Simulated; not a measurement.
# The gap of C3N4 (graphitic carbon nitride, triazine, flat): a ladder of methods and an error budget

The study climbs from cheap functionals to G0W0 on C3N4 (graphitic carbon nitride, triazine, flat) and then asks what each convergence step is worth.

Program: an electronic-structure code. Level of theory: density functionals, hybrids, G0W0, plane waves, PAW. Results are calculated unless marked as measured.

Report form: the programs' logs are mostly left out.

### 1. The structure

The cell holds 7 atoms: 3 C and 4 N. Its edges and angles: a = 4.780 Å, b = 4.780 Å, c = 27.200 Å, α = 90.0°, β = 90.0°, γ = 120.0°. Vacuum lies along c.

As a file:

```xyz
7
Lattice="4.7800 0.0000 0.0000 -2.3900 4.1396 0.0000 0.0000 0.0000 27.2000" Properties=species:S:1:pos:R:3
C    -1.1950    3.4497   13.6000
C     2.3900    1.3799   13.6000
C     1.1950    3.4497   13.6000
N     1.1950    0.6899   13.6000
N     0.0000    2.7597   13.6000
N     3.5850    0.6899   13.6000
N     2.3900    2.7597   13.6000
```

The start is a generated structure, not a measured one. The Coulomb interaction is cut off across the vacuum.

### 2. Relaxing the structure

A relaxation at this level of theory: leftover forces would pass straight into the levels.

This step: DFT, PBE, plane waves, PAW; PAW set soft_1.

The input, input.yaml:

```yaml
crystal:
  lattice:
    - [4.78, 0.0, 0.0]
    - [-2.39, 4.1396014301, 0.0]
    - [0.0, 0.0, 27.2]
  atoms:
    - { symbol: C, position: [0.1666666667, 0.8333333333, 0.5] }
    - { symbol: C, position: [0.6666666667, 0.3333333333, 0.5] }
    - { symbol: C, position: [0.6666666667, 0.8333333333, 0.5] }
    - { symbol: "N", position: [0.3333333333, 0.1666666667, 0.5] }
    - { symbol: "N", position: [0.3333333333, 0.6666666667, 0.5] }
    - { symbol: "N", position: [0.8333333333, 0.1666666667, 0.5] }
    - { symbol: "N", position: [0.8333333333, 0.6666666667, 0.5] }
  periodic: [true, true, false]
kpoints:
  mp_grid: { grid: [6, 6, 1] }
hamiltonian:
  xc: pbe
  pseudopotentials: { kind: paw, paw: { folder: soft_1 } }
scf:
  occupations: { method: fermi_dirac, width: 0.02 }
relax:
  f_tol: 0.01
  max_steps: 100
  cell: {}
output:
  write_density: true
  write_potential: true
  elf: true
  volumetric_format: npy
```

Launch:

```console
dft run input.yaml --threads 4 --pin off --max-ram 17510MiB --backend cpu --events-out ev --progress --plain --runs-dir out
```

The job ended after 15 s (4 threads of Arm Neoverse V1, shared host; peak memory 0.71 GiB).

The steps of the relaxation:

| step | energy less that of the first step (eV) | largest force component (eV/Å) | volume (Å³) |
| --- | --- | --- | --- |
| 1 | 0.0000 | 6.6114 | 538.21 |
| 2 | -0.7027 | 2.7804 | 534.77 |
| 3 | -0.8584 | 0.1431 | 536.17 |
| 4 | -0.8593 | 0.1088 | 539.39 |
| 5 | -0.8600 | 0.0172 | 538.52 |
| 6 | -0.8600 | 0.0004 | 538.59 |
| 7* | -0.8601 | 0.0004 | 538.59 |

Relaxation steps marked * repeat the geometry before them on a plane-wave basis chosen anew for their cell, so energy and pressure can jump there.

The run keeps the 12 symmetry operations that it works with, so distortions that break them were not tested.

| cell as run | before | after | change |
| --- | --- | --- | --- |
| a (Å) | 4.780 | 4.782 | +0.0 % |
| b (Å) | 4.780 | 4.782 | +0.0 % |

The atoms that moved most (Å, along periodic axes as changes of fractional coordinates times the final cell, across vacuum about the mean position):

| atom | dx | dy | dz | length |
| --- | --- | --- | --- | --- |
| C3 | -0.071 | 0.041 | 0.000 | 0.082 |
| C1 | 0.071 | 0.041 | 0.000 | 0.082 |
| C2 | 0.000 | -0.082 | 0.000 | 0.082 |
| N6 | -0.025 | -0.014 | 0.000 | 0.029 |
| N4 | 0.025 | -0.014 | 0.000 | 0.029 |
| N5 | 0.000 | 0.029 | 0.000 | 0.029 |

The relaxed structure:

```cif
data_structure
_symmetry_space_group_name_H-M 'P 1'
_symmetry_Int_Tables_number 1
_cell_length_a 4.7817
_cell_length_b 4.7817
_cell_length_c 27.2000
_cell_angle_alpha 90.000
_cell_angle_beta 90.000
_cell_angle_gamma 120.000
_cell_volume 538.59
loop_
_atom_site_label
_atom_site_type_symbol
_atom_site_fract_x
_atom_site_fract_y
_atom_site_fract_z
_atom_site_occupancy
C1 C 0.18652 0.84326 0.50000 1
C2 C 0.65674 0.31348 0.50000 1
C3 C 0.65674 0.84326 0.50000 1
N4 N 0.33680 0.16320 0.50000 1
N5 N 0.33680 0.67361 0.50000 1
N6 N 0.82639 0.16320 0.50000 1
N7 N 0.83333 0.66667 0.50000 1
```

### 3. PBE bands

The cheap functional maps the bands first; the places of the edges decide which points the dearer methods must see.

The cell differs from the one that the last finished run ended in (c 27.200 → 23.200 Å).

The input, input.yaml:

```yaml
crystal:
  lattice:
    - [4.7816677628, 0.0, 0.0]
    - [-2.3908338814, 4.141045755, 0.0]
    - [0.0, 0.0, 23.2]
  atoms:
    - { symbol: C, position: [0.1865246384, 0.8432623192, 0.5] }
    - { symbol: C, position: [0.6567376808, 0.3134753616, 0.5] }
    - { symbol: C, position: [0.6567376808, 0.8432623192, 0.5] }
    - { symbol: "N", position: [0.3368037031, 0.1631962969, 0.5] }
    - { symbol: "N", position: [0.3368037031, 0.6736074062, 0.5] }
    - { symbol: "N", position: [0.8263925938, 0.1631962969, 0.5] }
    - { symbol: "N", position: [0.8333333333, 0.6666666667, 0.5] }
  periodic: [true, true, false]
kpoints:
  mp_grid: { grid: [6, 6, 1] }
  band_path:
    path:
      - [0, 0, 0]
      - [0.5, 0, 0]
      - [0.3333333333333, 0.3333333333333, 0]
      - [0, 0, 0]
    npoints: 10
hamiltonian:
  xc: pbe
  pseudopotentials: { kind: paw, paw: { folder: soft_1 } }
scf:
  occupations: { method: fermi_dirac, width: 0.02 }
  n_extra_bands: 6
output:
  eigenvalues: true
  forces: true
  stress: true
  write_density: true
  write_potential: true
  elf: true
  volumetric_format: npy
```

It took 6 s on 4 threads; peak memory 0.66 GiB.

Numbers from this step:

* filled bands: 16
* gap: 1.639 eV
* valence top at: Γ
* conduction bottom at: Γ
* least direct gap: 1.639 eV
* cell height: 23.20 Å
* thickness between outer atoms: 0 Å
* ionisation potential (top face): 4.516 eV
* electron affinity (top face): 2.877 eV

The gap is direct, at Γ.

The electronic bands at the labelled points (eV, zero at the top of the highest nominally filled band):

| point | band 13 | band 14 | band 15 | band 16 | band 17 | band 18 | band 19 | band 20 |
| --- | --- | --- | --- | --- | --- | --- | --- | --- |
| Γ | -3.64 | -2.65 | 0.00 | 0.00 | 1.64 | 1.64 | 3.59 | 4.31 |
| halfway | -3.76 | -2.27 | -1.15 | -0.22 | 2.01 | 2.64 | 4.13 | 4.85 |
| M | -3.87 | -3.04 | -2.19 | -0.44 | 2.40 | 3.80 | 5.43 | 5.94 |
| halfway | -4.07 | -3.03 | -1.91 | -0.75 | 2.17 | 4.18 | 5.65 | 6.10 |
| K | -3.46 | -3.41 | -1.69 | -1.07 | 2.02 | 4.55 | 6.14 | 6.31 |
| halfway | -3.90 | -2.14 | -1.37 | -0.39 | 1.99 | 3.00 | 4.30 | 5.03 |
| Γ | -3.64 | -2.65 | 0.00 | 0.00 | 1.64 | 1.64 | 3.59 | 4.31 |

Valence density in the ca plane at fractional y = 0.163, with atoms of N within 0.2 Å of it. It is the smooth field of the valence electrons, not physical close to the nuclei.

Values in e/Å³, 7 rows by 16 columns, each cell a mean:
```
0.0 0.0 0.0 0.0 0.0 0.0 0.0 0.9 2.0 0.1 0.0 0.0 0.0 0.0 0.0 0.0
0.0 0.0 0.0 0.0 0.0 0.0 0.0 1.1 2.2 0.1 0.0 0.0 0.0 0.0 0.0 0.0
0.0 0.0 0.0 0.0 0.0 0.0 0.0 0.5 0.9 0.1 0.0 0.0 0.0 0.0 0.0 0.0
0.0 0.0 0.0 0.0 0.0 0.0 0.0 0.7 1.4 0.1 0.0 0.0 0.0 0.0 0.0 0.0
0.0 0.0 0.0 0.0 0.0 0.0 0.0 1.2 2.5 0.1 0.0 0.0 0.0 0.0 0.0 0.0
0.0 0.0 0.0 0.0 0.0 0.0 0.0 0.5 1.0 0.1 0.0 0.0 0.0 0.0 0.0 0.0
0.0 0.0 0.0 0.0 0.0 0.0 0.0 0.2 0.3 0.0 0.0 0.0 0.0 0.0 0.0 0.0
```
Columns run along c (16.0 Å, from fractional 0.16 to 0.84 of the cell), rows up along a (4.8 Å). Atoms in or near the plane, at fractional coordinates: N at (0.50, 0.34), N at (0.50, 0.83).

Electrostatic potential energy in the ca plane at fractional y = 0.163, with atoms of N within 0.2 Å of it. With pseudopotentials it is smooth inside the atoms' cores, unlike the true potential.

Ten even steps from '0' (-27 eV) to '9' (1 eV), each cell a mean:
```
99999999999999999999831389999999999999999999
99999999999999999999500049999999999999999999
99999999999999999999500049999999999999999999
99999999999999999999720279999999999999999999
99999999999999999999741479999999999999999999
99999999999999999999741378999999999999999999
99999999999999999999731379999999999999999999
99999999999999999999500059999999999999999999
99999999999999999999500049999999999999999999
99999999999999999999720179999999999999999999
99999999999999999999986899999999999999999999
99999999999999999999999999999999999999999999
99999999999999999999999999999999999999999999
```
Columns run along c (16.0 Å, from fractional 0.16 to 0.84 of the cell; values clipped at the 3rd and 97th percentile), rows up along a (4.8 Å). Atoms in or near the plane, at fractional coordinates: N at (0.50, 0.34), N at (0.50, 0.83).

### 4. r2SCAN

r2SCAN sits between gradient functionals and hybrids in what it does to gaps, at little more than semilocal cost.

This step: DFT, r2SCAN, plane waves, PAW; PAW set soft_1.

Edit input.yaml of step 3 so:

```diff
@@ -17,13 +17,9 @@
   band_path:
-    path:
-      - [0, 0, 0]
-      - [0.5, 0, 0]
-      - [0.3333333333333, 0.3333333333333, 0]
-      - [0, 0, 0]
-    npoints: 10
+    path: [[0.0, 0.0, 0.0], [0.5, 0.0, 0.0], [0.3333333333, 0.3333333333, 0.0]]
+    npoints: 1
 hamiltonian:
-  xc: pbe
+  xc: r2scan
   pseudopotentials: { kind: paw, paw: { folder: soft_1 } }
 scf:
-  occupations: { method: fermi_dirac, width: 0.02 }
+  occupations: { method: fixed }
   n_extra_bands: 6
@@ -33,5 +29 @@
   stress: true
-  write_density: true
-  write_potential: true
-  elf: true
-  volumetric_format: npy
```

Elapsed: 9.1 s, on 4 threads; peak memory 1.4 GiB; 34 s of CPU time.

Numbers from this step:

| Property | Result |
| --- | --- |
| gap | 2.053 eV |
| valence top at | Γ |
| conduction bottom at | Γ |
| least direct gap | 2.053 eV |
| ionisation potential (top face) | 4.827 eV |
| electron affinity (top face) | 2.775 eV |

The gap stands +0.41 eV against PBE.

### 5. HSE06

HSE06 mixes in a quarter of exact exchange at short range. Exchange couples all pairs of k points, which makes a full band path dear, so levels are read on the mesh and at chosen points.

This step: DFT, HSE06, plane waves, PAW; PAW set soft_1.

Edit input.yaml of step 4 so:

```diff
@@ -15,3 +15,3 @@
 kpoints:
-  mp_grid: { grid: [6, 6, 1] }
+  mp_grid: { grid: [3, 3, 1] }
   band_path:
@@ -20,3 +20,3 @@
 hamiltonian:
-  xc: r2scan
+  xc: hse06
   pseudopotentials: { kind: paw, paw: { folder: soft_1 } }
@@ -25,5 +25,8 @@
   n_extra_bands: 6
+  convergence: { dr2_threshold: 1.0e-10 }
 output:
   eigenvalues: true
-  forces: true
-  stress: true
+  write_density: true
+  write_potential: true
+  elf: true
+  volumetric_format: npy
```

It took 42 s on 4 threads; peak memory 0.85 GiB.

Numbers from this step:

```
gap                             : 3.239 eV
valence top at                  : Γ
conduction bottom at            : Γ
least direct gap                : 3.239 eV
ionisation potential (top face) : 5.685 eV
electron affinity (top face)    : 2.446 eV
```

The gap stands +1.60 eV against PBE.

### 6. PBE0

PBE0 keeps its quarter of exact exchange at all distances, which suits crystals with ε∞ near 4 best.

This step: DFT, PBE0, plane waves, PAW; PAW set soft_1.

Edit input.yaml of step 5 so:

```diff
@@ -20,3 +20,3 @@
 hamiltonian:
-  xc: hse06
+  xc: pbe0
   pseudopotentials: { kind: paw, paw: { folder: soft_1 } }
@@ -25,8 +25,3 @@
   n_extra_bands: 6
-  convergence: { dr2_threshold: 1.0e-10 }
 output:
   eigenvalues: true
-  write_density: true
-  write_potential: true
-  elf: true
-  volumetric_format: npy
```

The job ended after 39 s (4 threads; peak memory 0.87 GiB; 2.2 min of CPU time).

This step gave:

```
gap                             : 4.008 eV
valence top at                  : Γ
conduction bottom at            : Γ
least direct gap                : 4.008 eV
ionisation potential (top face) : 6.086 eV
electron affinity (top face)    : 2.077 eV
```

The gap stands +2.37 eV against PBE.

### 7. G0W0, 3×3×1 mesh, 89 empty bands, screening to 19.5 eV, PAW set soft_1 files

Now the one-shot GW correction: screening in the RPA, then the self-energy of the levels asked for. This step takes PAW set soft_1 files.

This step: G0W0 on PBE, plane waves, PAW; PAW set soft_1.

Edit input.yaml of step 6 so:

```diff
@@ -16,7 +16,4 @@
   mp_grid: { grid: [3, 3, 1] }
-  band_path:
-    path: [[0.0, 0.0, 0.0], [0.5, 0.0, 0.0], [0.3333333333, 0.3333333333, 0.0]]
-    npoints: 1
 hamiltonian:
-  xc: pbe0
+  xc: pbe
   pseudopotentials: { kind: paw, paw: { folder: soft_1 } }
@@ -24,4 +21,7 @@
   occupations: { method: fixed }
-  n_extra_bands: 6
-output:
-  eigenvalues: true
+gw:
+  n_empty_bands: 89
+  ecut_chi: 19.5
+  qp_bands: [v2, c2]
+  qp_kpoints: band_edges
+  screening: { model: contour_deformation }
```

Run time: 8.6 s. Hardware: 4 threads; peak memory 0.88 GiB.

Numbers from this step:

```
bands summed                                 : 105
plane waves in the screening matrix          : 95
G0W0 gap on the mesh                         : 4.994 eV
k of the valence top                         : 0, 0, 0
k of the conduction bottom                   : 0, 0, 0
starting gap on the mesh                     : 1.638 eV
least direct G0W0 gap on the computed points : 4.994 eV
```

The gap on the mesh goes from 1.64 eV to 4.99 eV, a correction of +3.36 eV. The program marks an edge row as in doubt. Between the two edge states, bare exchange in place of the xc potential would open the gap by 9.79 eV, and correlation takes back 6.44 eV.

### 8. G0W0, 3×3×1 mesh, 254 empty bands, screening to 39 eV, PAW set soft_1 files

Another rung: the empty bands reach about as high as the screening cutoff, so the two stay in balance.

Edit input.yaml of step 7 so:

```diff
@@ -22,4 +22,4 @@
 gw:
-  n_empty_bands: 89
-  ecut_chi: 19.5
+  n_empty_bands: 254
+  ecut_chi: 39.0
   qp_bands: [v2, c2]
```

The job ended after 31 s (4 threads; peak memory 2 GiB).

This step gave:

```yaml
bands_summed: 270
plane_waves_in_the_screening_matrix: 269
g0w0_gap_on_the_mesh: 4.384 eV
k_of_the_valence_top: 0, 0, 0
k_of_the_conduction_bottom: 0, 0, 0
starting_gap_on_the_mesh: 1.638 eV
least_direct_g0w0_gap_on_the_computed_points: 4.384 eV
```

Against the run with 3×3×1 mesh, 89 empty bands, screening to 19.5 eV, PAW set soft_1 files, the gap moves by −0.61 eV.

### 9. G0W0, 3×3×1 mesh, 546 empty bands, screening to 65 eV, PAW set soft_1 files

Edit input.yaml of step 8 so:

```diff
@@ -21,5 +21,6 @@
   occupations: { method: fixed }
+  convergence: { dr2_threshold: 1.0e-10 }
 gw:
-  n_empty_bands: 254
-  ecut_chi: 39.0
+  n_empty_bands: 546
+  ecut_chi: 65.0
   qp_bands: [v2, c2]
```

Elapsed: 1.8 min, on 4 threads; peak memory 4.6 GiB.

Numbers from this step:

* bands summed: 562
* plane waves in the screening matrix: 553
* G0W0 gap on the mesh: 4.208 eV
* k of the valence top: 0, 0, 0
* k of the conduction bottom: 0, 0, 0
* starting gap on the mesh: 1.638 eV
* least direct G0W0 gap on the computed points: 4.208 eV

Against the run with 3×3×1 mesh, 254 empty bands, screening to 39 eV, PAW set soft_1 files, the gap moves by −0.18 eV.

(Part 1 of 2 ends here.)

[Paths, hosts, dates, memory and timing lines, banners, echoed tables and standing remarks are left out of the program output.]

[Logs are printed without paths, hosts, clocks, repeated set-up lines and the standing remarks that a program may print on its own settings, such as how far it seeks lower states.]

[Runs of the session that timed out or met a known fault of the program may be left out.]

[Cells called generated may have been cut or substituted from an entry of the Crystallography Open Database or the Materials Project.]

[Hosts, paths, dates, database ids (printed as entryN), source tags and the programs' standing remarks are cut or masked in the printed files.]
